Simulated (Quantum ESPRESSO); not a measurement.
# FeCo (c/a = 1.200): magnetocrystalline anisotropy

Aim: the energy of FeCo (c/a = 1.200) with its moments along several crystal axes.

Program: Quantum ESPRESSO 7.5. Level of theory: PBE; plane waves with PseudoDojo 0.4.1 SR PBE standard potentials, then spin–orbit coupling on the fully relativistic files of the same set. Results are calculated unless marked as measured.

## 1. The starting structure

The structure is tetragonal, space group P4/mmm (No. 123). The conventional cell has a = 2.689 Å, b = 2.689 Å, c = 3.226 Å, α = 90.00°, β = 90.00°, γ = 90.00°. Nearest to Fe lie 8 Co at 2.49 Å and 4 Fe at 2.69 Å. Nearest to Co lie 8 Fe at 2.49 Å and 4 Co at 2.69 Å. Farther neighbours are not listed.

The lattice constants were typed from memory of published values and not checked against a source; the cell is strained from them at fixed volume.

## 2. Collinear run on scalar-relativistic files

The input, pw.in:

```
&CONTROL
  calculation = 'scf'
  prefix = 'pwscf'
  outdir = './tmp'
  pseudo_dir = './pseudo'
  disk_io = 'low'
/
&SYSTEM
  ibrav = 0
  celldm(1) = 8
  nat = 2
  ntyp = 2
  ecutwfc = 82
  nbnd = 26
  occupations = 'smearing'
  smearing = 'fd'
  degauss = 0.00367493
  nspin = 2
  starting_magnetization(1) = 0.175
  starting_magnetization(2) = 0.1176
/
&ELECTRONS
  conv_thr = 4d-11
  electron_maxstep = 150
  mixing_beta = 0.3
/
ATOMIC_SPECIES
Fe     55.8450 Fe.upf
Co     58.9332 Co.upf
CELL_PARAMETERS alat
   0.6350755343877    0.0000000000000    0.0000000000000
   0.0000000000000    0.6350755343877    0.0000000000000
   0.0000000000000    0.0000000000000    0.7620906412652
ATOMIC_POSITIONS crystal
Fe      0.0000000000    0.0000000000    0.0000000000
Co      0.5000000000    0.5000000000    0.5000000000
K_POINTS automatic
10 10 10 0 0 0
```

Started as:

```sh
OMP_NUM_THREADS=1 mpirun -n 4 pw.x -nk 4 -in pw.in > pw.out
```

The program printed:

```text
Program PWSCF v.7.5 starts

     Message from routine setup:
     using ibrav=0 with symmetry is DISCOURAGED, use correct ibrav instead

     K-points division:     npool     =       4
     Subspace diagonalization in iterative solution of the eigenvalue problem:

     G-vector sticks info
     --------------------
     sticks:   dense  smooth     PW     G-vecs:    dense   smooth      PW
     Sum         673     673    213                15851    15851    2727

     Using Slab Decomposition

     bravais-lattice index     =            0
     lattice parameter (alat)  =       8.0000  a.u.
     unit-cell volume          =     157.3720 (a.u.)^3
     number of atoms/cell      =            2
     number of atomic types    =            2
     number of electrons       =        33.00
     number of Kohn-Sham states=           26
     kinetic-energy cutoff     =      82.0000  Ry
     charge density cutoff     =     328.0000  Ry
     scf convergence threshold =      4.0E-11
     mixing beta               =       0.3000
     number of iterations used =            8  plain     mixing
     Exchange-correlation= PBE
                           (   1   4   3   4   0   0   0)

     celldm(1)=   8.000000  celldm(2)=   0.000000  celldm(3)=   0.000000
     celldm(4)=   0.000000  celldm(5)=   0.000000  celldm(6)=   0.000000

     crystal axes: (cart. coord. in units of alat)
               a(1) = (   0.635076   0.000000   0.000000 )
               a(2) = (   0.000000   0.635076   0.000000 )
               a(3) = (   0.000000   0.000000   0.762091 )

     reciprocal axes: (cart. coord. in units 2 pi/alat)
               b(1) = (  1.574616  0.000000  0.000000 )
               b(2) = (  0.000000  1.574616  0.000000 )
               b(3) = (  0.000000  0.000000  1.312180 )

     PseudoPot. # 1 for Fe read from file:
     Fe.upf
     Pseudo is Norm-conserving + core correction, Zval = 16.0
     Generated using ONCVPSP code by D. R. Hamann
     Using radial grid of 1426 points,  6 beta functions with:
                l(1) =   0
                l(2) =   0
                l(3) =   1
                l(4) =   1
                l(5) =   2
                l(6) =   2

     PseudoPot. # 2 for Co read from file:
     Co.upf
     Pseudo is Norm-conserving + core correction, Zval = 17.0
     Generated using ONCVPSP code by D. R. Hamann
     Using radial grid of 1388 points,  6 beta functions with:
                l(1) =   0
                l(2) =   0
                l(3) =   1
                l(4) =   1
                l(5) =   2
                l(6) =   2

     atomic species   valence    mass     pseudopotential
     Fe               16.00    55.84500     Fe( 1.00)
     Co               17.00    58.93320     Co( 1.00)

     Starting magnetic structure
     atomic species   magnetization
     Fe              0.175
     Co              0.118

     16 Sym. Ops., with inversion, found

   Cartesian axes

     site n.     atom                  positions (alat units)
         1        Fe     tau(   1) = (   0.0000000   0.0000000   0.0000000  )
         2        Co     tau(   2) = (   0.3175378   0.3175378   0.3810453  )

     number of k points=   126  Fermi-Dirac smearing, width (Ry)=  0.0037

     Number of k-points >= 100: set verbosity='high' to print them.

     Dense  grid:    15851 G-vectors     FFT dimensions: (  30,  30,  36)

     Generating pointlists ...
     new r_m :   0.2429 (alat units)  1.9435 (a.u.) for type    1
     new r_m :   0.2429 (alat units)  1.9435 (a.u.) for type    2

     Initial potential from superposition of free atoms

     starting charge      32.9993, renormalised to      33.0000
     Starting wfcs are   20 randomized atomic wfcs +    6 random wfcs

     Self-consistent Calculation

     iteration #  1     ecut=    82.00 Ry     beta= 0.30
     Davidson diagonalization with overlap
     ethr =  1.00E-02,  avg # of iterations =  3.6

     Threshold (ethr) on eigenvalues was too large:
     Diagonalizing with lowered threshold

     Davidson diagonalization with overlap
     ethr =  4.79E-04,  avg # of iterations =  1.2

     total energy              =    -556.68676913 Ry
     estimated scf accuracy    <       0.15803130 Ry

     total magnetization       =     4.33 Bohr mag/cell
     absolute magnetization    =     4.38 Bohr mag/cell

     iteration #  2     ecut=    82.00 Ry     beta= 0.30
     Davidson diagonalization with overlap
     ethr =  4.79E-04,  avg # of iterations =  1.6

     total energy              =    -556.60605486 Ry
     estimated scf accuracy    <       2.64512952 Ry

     total magnetization       =     4.27 Bohr mag/cell
     absolute magnetization    =     4.34 Bohr mag/cell

     iteration #  3     ecut=    82.00 Ry     beta= 0.30
     Davidson diagonalization with overlap
     ethr =  4.79E-04,  avg # of iterations =  1.2

     total energy              =    -556.74577562 Ry
     estimated scf accuracy    <       0.02690996 Ry

     total magnetization       =     4.33 Bohr mag/cell
     absolute magnetization    =     4.43 Bohr mag/cell

     [... further iterations left out ...]

     iteration # 12     ecut=    82.00 Ry     beta= 0.30
     Davidson diagonalization with overlap
     ethr =  4.99E-10,  avg # of iterations =  1.0

     total energy              =    -556.75338739 Ry
     estimated scf accuracy    <          5.4E-09 Ry

     total magnetization       =     4.38 Bohr mag/cell
     absolute magnetization    =     4.71 Bohr mag/cell

     iteration # 13     ecut=    82.00 Ry     beta= 0.30
     Davidson diagonalization with overlap
     ethr =  1.65E-11,  avg # of iterations =  2.0

     total energy              =    -556.75338739 Ry
     estimated scf accuracy    <          5.9E-10 Ry

     total magnetization       =     4.38 Bohr mag/cell
     absolute magnetization    =     4.71 Bohr mag/cell

     iteration # 14     ecut=    82.00 Ry     beta= 0.30
     Davidson diagonalization with overlap
     ethr =  1.80E-12,  avg # of iterations =  1.6

     total energy              =    -556.75338739 Ry
     estimated scf accuracy    <          7.0E-11 Ry

     total magnetization       =     4.38 Bohr mag/cell
     absolute magnetization    =     4.71 Bohr mag/cell

     iteration # 15     ecut=    82.00 Ry     beta= 0.30
     Davidson diagonalization with overlap
     ethr =  2.11E-13,  avg # of iterations =  1.5

     Magnetic moment per site  (integrated on atomic sphere of radius R)
     atom   1 (R=0.243)  charge= 14.3983  magn=  2.8036
     atom   2 (R=0.243)  charge= 15.5973  magn=  1.7157

     End of self-consistent calculation

     Number of k-points >= 100: set verbosity='high' to print the bands.

     the Fermi energy is    18.1592 ev

!    total energy              =    -556.75338739 Ry
     estimated scf accuracy    <          2.4E-11 Ry
     smearing contrib. (-TS)   =      -0.00116457 Ry
     internal energy E=F+TS    =    -556.75222282 Ry

     The total energy is F=E-TS. E is the sum of the following terms:
     one-electron contribution =    -238.29160820 Ry
     hartree contribution      =     140.33684787 Ry
     xc contribution           =     -91.64627358 Ry
     ewald contribution        =    -367.15118891 Ry

     total magnetization       =     4.38 Bohr mag/cell
     absolute magnetization    =     4.71 Bohr mag/cell

     convergence has been achieved in  15 iterations

=------------------------------------------------------------------------------=
   JOB DONE.
=------------------------------------------------------------------------------=
```

Run time: 59 s. Hardware: 4 MPI ranks of Arm Neoverse V1, shared host; peak memory 0.42 GiB.

Spin moment in the atom's sphere by atom:

```tsv
atom	spin moment in the atom's sphere (μB)
Fe1	2.80
Co2	1.72
```

Read from the output:

```
smearing term TS       : 0.01584 eV
magnetization          : 4.383 μB
absolute magnetization : 4.71 μB
final state            : ferromagnetic
```

## 3. One pass along [001] on 10×10×10

Each pass runs in a folder of its own that holds a copy of a collinear save from that input. The collinear spin density is turned to the axis, and its potential is diagonalised once with spin–orbit coupling on fully relativistic PseudoDojo files; the sums over occupied states, with the smearing term, are then compared.

The input, pass.in:

```
&CONTROL
  calculation = 'nscf'
  prefix = 'pwscf'
  outdir = './tmp'
  pseudo_dir = './pseudo_fr'
  disk_io = 'nowf'
/
&SYSTEM
  ibrav = 0
  celldm(1) = 8
  nat = 2
  ntyp = 2
  ecutwfc = 82
  nbnd = 48
  occupations = 'smearing'
  smearing = 'fd'
  degauss = 0.00367493
  noncolin = .true.
  lspinorb = .true.
  lforcet = .true.
  starting_magnetization(1) = 0.175
  angle1(1) = 0
  angle2(1) = 0
  starting_magnetization(2) = 0.1176
  angle1(2) = 0
  angle2(2) = 0
/
&ELECTRONS
  conv_thr = 4d-11
  electron_maxstep = 150
  mixing_beta = 0.3
  startingpot = 'file'
  startingwfc = 'random'
  diago_thr_init = 1d-09
  diago_full_acc = .true.
/
ATOMIC_SPECIES
Fe     55.8450 Fe.upf
Co     58.9332 Co.upf
CELL_PARAMETERS alat
   0.6350755343877    0.0000000000000    0.0000000000000
   0.0000000000000    0.6350755343877    0.0000000000000
   0.0000000000000    0.0000000000000    0.7620906412652
ATOMIC_POSITIONS crystal
Fe      0.0000000000    0.0000000000    0.0000000000
Co      0.5000000000    0.5000000000    0.5000000000
K_POINTS automatic
10 10 10 0 0 0
```

Started as:

```sh
OMP_NUM_THREADS=1 mpirun -n 4 pw.x -nk 4 -in pass.in > pass.out
```

The program printed:

```text
[banner, memory and clock lines left out]
Program PWSCF v.7.5 starts

     Fixed quantization axis for GGA:     0.000000    0.000000    1.000000
     Message from routine setup:
     using ibrav=0 with symmetry is DISCOURAGED, use correct ibrav instead

     bravais-lattice index     =            0
     lattice parameter (alat)  =       8.0000  a.u.
     unit-cell volume          =     157.3720 (a.u.)^3
     number of atoms/cell      =            2
     number of atomic types    =            2
     number of electrons       =        33.00
     number of Kohn-Sham states=           48
     kinetic-energy cutoff     =      82.0000  Ry
     charge density cutoff     =     328.0000  Ry
     Exchange-correlation= PBE
                           (   1   4   3   4   0   0   0)
     Noncollinear calculation with spin-orbit

     [... lines left out ...]
     PseudoPot. # 1 for Fe read from file:
     Fe.upf
     Pseudo is Norm-conserving + core correction, Zval = 16.0

     PseudoPot. # 2 for Co read from file:
     Co.upf
     Pseudo is Norm-conserving + core correction, Zval = 17.0

     atomic species   valence    mass     pseudopotential
     Fe               16.00    55.84500     Fe( 1.00)
     Co               17.00    58.93320     Co( 1.00)

     16 Sym. Ops., with inversion, found

   Cartesian axes

     site n.     atom                  positions (alat units)
         1        Fe     tau(   1) = (   0.0000000   0.0000000   0.0000000  )
         2        Co     tau(   2) = (   0.3175378   0.3175378   0.3810453  )

     number of k points=   126  Fermi-Dirac smearing, width (Ry)=  0.0037

     Number of k-points >= 100: set verbosity='high' to print them.

     Dense  grid:    15851 G-vectors     FFT dimensions: (  30,  30,  36)

     Generating pointlists ...
     new r_m :   0.2429 (alat units)  1.9435 (a.u.) for type    1
     new r_m :   0.2429 (alat units)  1.9435 (a.u.) for type    2
     Message from routine read_rhog:
     some spin components not found

 -----------
Spin angles Theta, Phi (degree) =   0.0000  0.0000
 -----------

     The potential is recalculated from file :
     [... lines left out ...]
     Starting wfcs are random

     Band Structure Calculation
     Davidson diagonalization with overlap

     ethr =  1.00E-09,  avg # of iterations = 28.2

     End of band structure calculation

     Number of k-points >= 100: set verbosity='high' to print the bands.

     the Fermi energy is    18.1795 ev
     (compare with:    18.1592 eV, computed in scf)
```

It took 75 s on 4 MPI ranks; peak memory 0.27 GiB.

## 4. One pass along [100] on 10×10×10

Changes to pass.in since step 3:

```diff
@@ -21,6 +21,6 @@
   starting_magnetization(1) = 0.175
-  angle1(1) = 0
+  angle1(1) = 90
   angle2(1) = 0
   starting_magnetization(2) = 0.1176
-  angle1(2) = 0
+  angle1(2) = 90
   angle2(2) = 0
```

The program printed:

```text
     [... lines left out ...]
Program PWSCF v.7.5 starts
     [... lines left out ...]
     number of atoms/cell      =            2
     [... lines left out ...]
     number of electrons       =        33.00
     number of Kohn-Sham states=           48
     kinetic-energy cutoff     =      82.0000  Ry
     charge density cutoff     =     328.0000  Ry
     [... lines left out ...]
     Noncollinear calculation with spin-orbit
     [... lines left out ...]
      8 Sym. Ops., with inversion, found
     [... lines left out ...]
     number of k points=   216  Fermi-Dirac smearing, width (Ry)=  0.0037
     [... lines left out ...]
Spin angles Theta, Phi (degree) =  90.0000  0.0000
     [... lines left out ...]
     the Fermi energy is    18.1787 ev
     (compare with:    18.1592 eV, computed in scf)
```

Elapsed: 2.2 min, on 4 MPI ranks; peak memory 0.27 GiB; 8.6 min of CPU time.

## 5. One pass along [001] on 14×14×14

Changes to pass.in since step 4:

```diff
@@ -21,6 +21,6 @@
   starting_magnetization(1) = 0.175
-  angle1(1) = 90
+  angle1(1) = 0
   angle2(1) = 0
   starting_magnetization(2) = 0.1176
-  angle1(2) = 90
+  angle1(2) = 0
   angle2(2) = 0
@@ -47,2 +47,2 @@
 K_POINTS automatic
-10 10 10 0 0 0
+14 14 14 0 0 0
```

The program printed:

```text
     [... lines left out ...]
Program PWSCF v.7.5 starts
     [... lines left out ...]
     number of atoms/cell      =            2
     [... lines left out ...]
     number of electrons       =        33.00
     number of Kohn-Sham states=           48
     kinetic-energy cutoff     =      82.0000  Ry
     charge density cutoff     =     328.0000  Ry
     [... lines left out ...]
     Noncollinear calculation with spin-orbit
     [... lines left out ...]
     16 Sym. Ops., with inversion, found
     [... lines left out ...]
     number of k points=   288  Fermi-Dirac smearing, width (Ry)=  0.0037
     [... lines left out ...]
Spin angles Theta, Phi (degree) =   0.0000  0.0000
     [... lines left out ...]
     the Fermi energy is    18.1634 ev
     (compare with:    18.1592 eV, computed in scf)
```

It took 2.8 min on 4 MPI ranks; peak memory 0.27 GiB; 11 min of CPU time.

## 6. One pass along [100] on 14×14×14

Changes to pass.in since step 5:

```diff
@@ -21,6 +21,6 @@
   starting_magnetization(1) = 0.175
-  angle1(1) = 0
+  angle1(1) = 90
   angle2(1) = 0
   starting_magnetization(2) = 0.1176
-  angle1(2) = 0
+  angle1(2) = 90
   angle2(2) = 0
```

The program printed:

```text
     [... lines left out ...]
Program PWSCF v.7.5 starts
     [... lines left out ...]
     number of atoms/cell      =            2
     [... lines left out ...]
     number of electrons       =        33.00
     number of Kohn-Sham states=           48
     kinetic-energy cutoff     =      82.0000  Ry
     charge density cutoff     =     328.0000  Ry
     [... lines left out ...]
     Noncollinear calculation with spin-orbit
     [... lines left out ...]
      8 Sym. Ops., with inversion, found
     [... lines left out ...]
     number of k points=   512  Fermi-Dirac smearing, width (Ry)=  0.0037
     [... lines left out ...]
Spin angles Theta, Phi (degree) =  90.0000  0.0000
     [... lines left out ...]
     the Fermi energy is    18.1631 ev
     (compare with:    18.1592 eV, computed in scf)
```

Elapsed: 5 min, on 4 MPI ranks; peak memory 0.27 GiB.

## 7. The smearing term

The sum of energies times occupations is what pw.x prints as eband (for fewer than 100 k points). With Fermi–Dirac smearing the quantity to compare holds −TS as well, computed here from the energies and weights in the run's XML file (meV a cell, from the first axis, mesh 14×14×14):

```tsv
axis	plain sum	−TS	free energy
[001]	0.0000	0.0000	0.0000
[100]	0.6537	-0.1298	0.5239
```

## 8. The axes together

A pass yields neither state nor moment: for the force theorem these columns are the collinear run's. Anisotropy, by row:

```tsv
way	mesh	axis	state	energy less the first axis' (meV a primitive cell)	largest spin moment (μB)	CPU time (s)
force theorem	10x10x10	[001]	ferromagnetic	0	2.804	299.4
force theorem	10x10x10	[100]	ferromagnetic	0.495	2.804	513.9
force theorem	14x14x14	[001]	ferromagnetic	0	2.804	675.8
force theorem	14x14x14	[100]	ferromagnetic	0.5239	2.804	1199
```

## 9. Results

```yaml
state: ferromagnetic
largest_spin_moment: 2.80 μB
easy_axis_of_those_tried_on_this_mesh: [001]
energy_along_100_less_001_force_theorem: 0.524 meV a primitive cell, 3.6 MJ/m³
```

**Reading.** On 14×14×14, leaving out the smearing term would shift a difference by 0.13 meV, against 0.52 meV for the largest. On this mesh the moments prefer [001] among the axes tried. By the force theorem the difference for the second axis goes 0.50 meV on 10×10×10 and 0.52 meV on 14×14×14, settled within a tenth between the last two meshes. Shape anisotropy is not included. The moments were started parallel in the primitive cell; if the crystal orders otherwise, its anisotropy is another. The cutoff lies under the 96 Ry that these files are usually run at.

[Logs and program files are shortened in this print: banners, set-up blocks, solver, clock and traceback lines can be left out without a mark of their own.]

[Logs are printed without paths, hosts, clocks, repeated set-up lines and the standing remarks that a program may print on its own settings, such as how far it seeks lower states.]

[Hosts, paths, dates, database ids (printed as entryN), source tags and the programs' standing remarks are cut or masked in the printed files.]

[Where a cell is said to come from a database of computed structures, the database is the Materials Project.]
